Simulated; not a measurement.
# InP monolayer: energy less the reference against strain, fitted and tested on a withheld row

System: InP monolayer, 1 In and 1 P in the cell. From the study “InP monolayer: modes against biaxial strain in the plane of the sheet”.

Method: DFT PBE, scalar-relativistic, plane waves, PAW; PAW set soft_1. Settings shared by all rows: cutoff 420 eV, 9×9×1 k-mesh. At strain (%) 5 the gap on the mesh is under 0.05 eV, where mesh and smearing no longer suit, so this member is left out. The starting cell was built on a prototype and not taken from a measurement. Only the zone centre was solved, so an instability at another wavevector cannot show here.

Energies are extrapolated to zero smearing, and E0 is that at rest; members with a gap under 0.05 eV are left out; the cell is clamped and the atoms are relaxed.

The table, with one value held back:

```csv
strain (%),energy less the reference (meV/atom)
-3,29.41
-2,12.96
-1,3.21
0,0.00
1,?
2,12.27
3,27.07
4,47.09
```

**Question.** What energy less the reference should the row at strain = 1 % hold? Fit a suitable law to the other rows.

**Law.** Counted from rest, the energy starts with the square of the strain, and a cubic term holds the first anharmonic part. In symbols, E = c2 x² + c3 x³, x in %, with energy less the reference in meV/atom.

**Fit.** Least squares on 6 rows gives c2 = 3.1341 and c3 = -0.046509.

```csv
strain (%),computed,fit,computed − fit
-3,29.41,29.463,-0.053
-2,12.96,12.908,0.052
-1,3.21,3.181,0.029
2,12.27,12.164,0.106
3,27.07,26.951,0.119
4,47.09,47.169,-0.079
```

The cubic term is negative, so stretching costs less than compression of the same size.

**Prediction.** At strain = 1 % the law predicts 3.088 meV/atom. The computed value is 3.12 meV/atom, 0.032 above the prediction. The row lies between fitted rows, so this is an interpolation. The miss is smaller than the rms residual of the fit, 0.079.

Wall times in the study that this comes from, which may hold more runs than are used here (PBE, InP, 2 atoms, k-mesh 9×9×1, cutoff 420 eV), all on 4 threads of Arm Neoverse V2, shared host:

| run | runs | wall time |
| --- | --- | --- |
| cell relaxation | 2 | 8.9 to 9 s each |
| DFPT phonons | 8 | 14 to 18 s each |
| relaxation of atoms | 7 | 6.4 to 7.6 s each |

[Logs are printed without paths, hosts, clocks, repeated set-up lines and the standing remarks that a program may print on its own settings, such as how far it seeks lower states.]

[Hosts, paths, dates, database ids (printed as entryN), source tags and the programs' standing remarks are cut or masked in the printed files.]
